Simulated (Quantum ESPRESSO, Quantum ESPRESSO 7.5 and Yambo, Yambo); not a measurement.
# A GW chain in Yambo: BP (honeycomb monolayer)

Aim: the G0W0 gap of BP (honeycomb monolayer) on PBE, step by step.

Calculated with Quantum ESPRESSO 7.5 and Yambo 5.3.0; PBE and many-body steps on it, plane waves.

Most raw output is cut from this account.

## 1. Set-up

The cell holds 2 atoms: 1 B and 1 P. Cell: a = 3.213 Å, b = 3.213 Å, c = 14.000 Å, α = 90.0°, β = 90.0°, γ = 120.0°. Vacuum lies along c.

The structure was relaxed with PBE. The runs that relaxed it are not among those shown.

## 2. Ground state

This step: Quantum ESPRESSO 7.5; DFT, PBE, plane waves, norm-conserving pseudopotentials.

The ground-state density comes first.

pw.in reads:

```
&control
  calculation = 'scf'
  prefix = 'x'
  outdir = 'o'
  pseudo_dir = 'pseudo'
/
&system
  ibrav = 0
  nat = 2
  ntyp = 2
  ecutwfc = 68.0
  nbnd = 9
  force_symmorphic = .true.
/
&electrons
  conv_thr = 1e-10
  electron_maxstep = 80
  mixing_beta = 0.5
/
ATOMIC_SPECIES
  B 10.81 B.upf
  P 30.974 P.upf
CELL_PARAMETERS angstrom
  3.2129854180 -0.0000000000 0.0000000000
  -1.6064927090 2.7825269940 0.0000000000
  0.0000000000 0.0000000000 14.0000000000
ATOMIC_POSITIONS crystal
  B 0.3333333333 0.6666666667 0.5000000000
  P 0.6666666667 0.3333333333 0.5000000000
K_POINTS automatic
  12 12 1 0 0 0
```

On the command line:

```bash
$ OMP_NUM_THREADS=1 mpirun -n 8 pw.x -nk 8 -in pw.in > pw.out
```

It took 4.8 s on 8 MPI ranks of Arm Neoverse V1, shared host; peak memory 0.61 GiB; 38 s of CPU time.

This step gave:

| Quantity | Value |
| --- | --- |
| total energy | -268.5435 eV |
| gap | 0.8986 eV |
| k of the valence top | 0.3333, 0.3333, 0 |
| k of the conduction bottom | 0.3333, 0.3333, 0 |
| least direct gap | 0.8986 eV |

The gap is direct, at (0.333, 0.333, 0.000).

## 3. Bands along the symmetry lines

The cheap functional maps the bands first; the places of the edges decide which points the dearer methods must see.

pw.in reads:

```
&control
  calculation = 'bands'
  prefix = 'x'
  outdir = 'o'
  pseudo_dir = 'pseudo'
/
&system
  ibrav = 0
  nat = 2
  ntyp = 2
  ecutwfc = 68.0
  nbnd = 10
  force_symmorphic = .true.
/
&electrons
  conv_thr = 1e-9
  electron_maxstep = 80
  diago_full_acc = .true.
  diago_thr_init = 5e-6
/
ATOMIC_SPECIES
  B 10.81 B.upf
  P 30.974 P.upf
CELL_PARAMETERS angstrom
  3.2129854180 -0.0000000000 0.0000000000
  -1.6064927090 2.7825269940 0.0000000000
  0.0000000000 0.0000000000 14.0000000000
ATOMIC_POSITIONS crystal
  B 0.3333333333 0.6666666667 0.5000000000
  P 0.6666666667 0.3333333333 0.5000000000
K_POINTS crystal
  25
  0.00000000 0.00000000 0.00000000 1
  0.06250000 0.00000000 0.00000000 1
  0.12500000 0.00000000 0.00000000 1
  0.18750000 0.00000000 0.00000000 1
  0.25000000 0.00000000 0.00000000 1
  0.31250000 0.00000000 0.00000000 1
  0.37500000 0.00000000 0.00000000 1
  0.43750000 0.00000000 0.00000000 1
  0.50000000 0.00000000 0.00000000 1
  0.47916667 0.04166667 0.00000000 1
  0.45833333 0.08333333 0.00000000 1
  0.43750000 0.12500000 0.00000000 1
  0.41666666 0.16666666 0.00000000 1
  0.39583333 0.20833333 0.00000000 1
  0.37500000 0.25000000 0.00000000 1
  0.35416666 0.29166666 0.00000000 1
  0.33333333 0.33333333 0.00000000 1
  0.29166666 0.29166666 0.00000000 1
  0.25000000 0.25000000 0.00000000 1
  0.20833333 0.20833333 0.00000000 1
  0.16666666 0.16666666 0.00000000 1
  0.12500000 0.12500000 0.00000000 1
  0.08333333 0.08333333 0.00000000 1
  0.04166667 0.04166667 0.00000000 1
  0.00000000 0.00000000 0.00000000 1
```

The job ended after 2.9 s (8 MPI ranks; peak memory 0.48 GiB; 23 s of CPU time).

Numbers from this step:

```
gap                        : 0.8986 eV
k of the valence top       : 0.3333, 0.3333, 0
k of the conduction bottom : 0.3333, 0.3333, 0
least direct gap           : 0.8986 eV
```

The gap is 0.899 eV, as in the run before at this level.

Electronic bands along the path, in eV, zero at the top of the highest filled band; v1 is the highest filled band, c1 the lowest empty one:

| point | v4 | v3 | v2 | v1 | c1 | c2 | c3 | c4 |
| --- | --- | --- | --- | --- | --- | --- | --- | --- |
| Γ | -13.69 | -4.14 | -1.67 | -1.67 | 3.76 | 4.66 | 4.66 | 5.08 |
| halfway | -12.76 | -4.97 | -3.13 | -2.86 | 3.54 | 4.96 | 5.12 | 6.26 |
| M | -10.90 | -8.32 | -3.65 | -1.05 | 1.48 | 2.84 | 7.84 | 8.78 |
| halfway | -10.66 | -8.12 | -5.00 | -0.71 | 1.39 | 4.83 | 7.55 | 8.05 |
| K | -10.26 | -7.91 | -6.26 | 0.00 | 0.90 | 6.40 | 7.27 | 8.46 |
| halfway | -12.46 | -5.29 | -3.79 | -2.80 | 4.55 | 4.83 | 5.39 | 6.45 |
| Γ | -13.69 | -4.14 | -1.67 | -1.67 | 3.76 | 4.66 | 4.66 | 5.08 |

## 4. Empty states on the mesh, 6×6×1 mesh, 62 bands

The sums over transitions need many empty states on a uniform mesh; this step solves for them.

pw.in reads:

```
&control
  calculation = 'nscf'
  prefix = 'x'
  outdir = 'o'
  pseudo_dir = 'pseudo'
/
&system
  ibrav = 0
  nat = 2
  ntyp = 2
  ecutwfc = 68.0
  nbnd = 62
  force_symmorphic = .true.
/
&electrons
  conv_thr = 1e-9
  electron_maxstep = 80
  diago_full_acc = .true.
  diago_thr_init = 5e-6
/
ATOMIC_SPECIES
  B 10.81 B.upf
  P 30.974 P.upf
CELL_PARAMETERS angstrom
  3.2129854180 -0.0000000000 0.0000000000
  -1.6064927090 2.7825269940 0.0000000000
  0.0000000000 0.0000000000 14.0000000000
ATOMIC_POSITIONS crystal
  B 0.3333333333 0.6666666667 0.5000000000
  P 0.6666666667 0.3333333333 0.5000000000
K_POINTS automatic
  6 6 1 0 0 0
```

On the command line:

```bash
$ OMP_NUM_THREADS=1 mpirun -n 8 pw.x -nk 4 -in pw.in > pw.out
```

The job ended after 3.9 s (8 MPI ranks; peak memory 0.55 GiB).

Numbers from this step:

```yaml
gap: 0.8986 eV
k_of_the_valence_top: 0.3333, 0.3333, 0
k_of_the_conduction_bottom: 0.3333, 0.3333, 0
least_direct_gap: 0.8986 eV
k_points_computed: 7
lowest_point_of_the_top_converged_band_above_the_valence_top: 32.52 eV
```

On this mesh the gap is 0.899 eV.

## 5. Conversion and set-up

This step: Yambo 5.3.0; conversion and set-up on PBE, plane waves, norm-conserving pseudopotentials.

The states are converted to the many-body program's format and the q mesh is built.

On the command line:

```bash
$ (cd o/x.save; p2y > p2y.log; mv SAVE ../..); yambo > setup.log
```

## 6. Screening and self-energy, 6×6×1 mesh, 62 bands, screening to 129.3 eV

G0W0 replaces the xc potential by the self-energy, built once from these orbitals. Only a window of levels is corrected, while the sums run over the empty bands that the input names.

This step: G0W0 on PBE, plane waves, norm-conserving pseudopotentials.

gw1.in reads:

```
HF_and_locXC
gw0
dyson
ppa
em1d
rim_cut
rim_w
RandQpts= 3000000
RandGvec= 100 RL
CUTGeo= "slab z"
RandGvecW= 9 RL
EXXRLvcs= 68 Ry
VXCRLvcs= 272 Ry
Chimod= "HARTREE"
% BndsRnXp
 1 | 62 |
%
NGsBlkXp= 9.5 Ry
% LongDrXp
 1 | 1 | 0 |
%
% GbndRnge
 1 | 62 |
%
DysSolver= "n"
ExtendOut
PPAPntXp= 27.21138 eV
% QPkrange
 1 | 7 | 1 | 8 |
%
```

On the command line:

```bash
$ OMP_NUM_THREADS=1 mpirun -n 8 yambo -F gw1.in -J gw1 -C gw1 > gw1.log
```

This step gave:

```yaml
g0w0_gap_on_the_mesh: 1.847 eV
starting_gap_on_the_mesh: 0.8986 eV
k_of_the_valence_top: 0.3333, 0.3333, 0
k_of_the_conduction_bottom: 0.3333, 0.3333, 0
least_direct_g0w0_gap_on_the_computed_points: 1.847 eV
z_at_the_valence_top: 0.6733
z_at_the_conduction_bottom: 0.6692
```

The gap on the mesh goes from 0.90 eV to 1.85 eV, a correction of +0.95 eV.

Limits: finite bands, cutoff and mesh. v1 is the top filled band, c1 the lowest empty one. The levels before and after the correction (eV, zero at the valence-band top of each column):

|  | conduction bottom | valence top |
| --- | --- | --- |
| Kohn-Sham | 0.90 | 0.00 |
| G0W0 | 1.85 | 0.00 |

|  | level | energy (eV) |
| --- | --- | --- |
| Kohn-Sham | (0.333 0.333 0) v4 | -10.264 |
| Kohn-Sham | (0.333 0.333 0) v3 | -7.908 |
| Kohn-Sham | (0.333 0.333 0) v2 | -6.265 |
| Kohn-Sham | (0.333 0.333 0) v1 | 0.000 |
| Kohn-Sham | (0.333 0.333 0) c1 | 0.899 |
| Kohn-Sham | (0.333 0.333 0) c2 | 6.397 |
| Kohn-Sham | (0.333 0.333 0) c3 | 7.272 |
| Kohn-Sham | (0.333 0.333 0) c4 | 8.460 |
| G0W0 | (0.333 0.333 0) v4 | -10.073 |
| G0W0 | (0.333 0.333 0) v3 | -8.165 |
| G0W0 | (0.333 0.333 0) v2 | -6.394 |
| G0W0 | (0.333 0.333 0) v1 | 0.000 |
| G0W0 | (0.333 0.333 0) c1 | 1.847 |
| G0W0 | (0.333 0.333 0) c2 | 7.204 |
| G0W0 | (0.333 0.333 0) c3 | 8.542 |
| G0W0 | (0.333 0.333 0) c4 | 9.618 |

## 7. Where the time went

Times are wall times on the hardware named with each run, good to a factor of about two.

| step | time | memory (GiB) |
| --- | --- | --- |
| ground state | 4.8 s | 0.61 |
| bands along the symmetry lines | 2.9 s | 0.48 |
| empty states on the mesh | 3.9 s | 0.55 |

## 8. Summary of results

```json
{
  "PBE gap": "0.90 eV, direct",
  "G0W0 gap on the mesh": "1.85 eV",
  "GW settings": "6×6×1 mesh, 62 bands, screening to 129.3 eV, Godby-Needs plasmon pole",
  "known limits": "not at the basis limit"
}
```

What this shows: G0W0 moves the gap on the mesh from 0.90 eV to 1.85 eV (+0.95 eV), with Z of 0.67 and 0.67 at the edges. The dearest step here is «screening and self-energy». Bands and cutoff are finite, so the gap is not at the basis limit. The miss can reach some tenths of an eV and take either sign; the mesh is an error of its own.

[Paths, hosts, dates, memory and timing lines, banners, echoed tables and standing remarks are left out of the program output.]

[Logs are printed without paths, hosts, clocks, repeated set-up lines and the standing remarks that a program may print on its own settings, such as how far it seeks lower states.]

[Runs of the session that timed out or met a known fault of the program may be left out.]

[Hosts, paths, dates, database ids (printed as entryN), source tags and the programs' standing remarks are cut or masked in the printed files.]
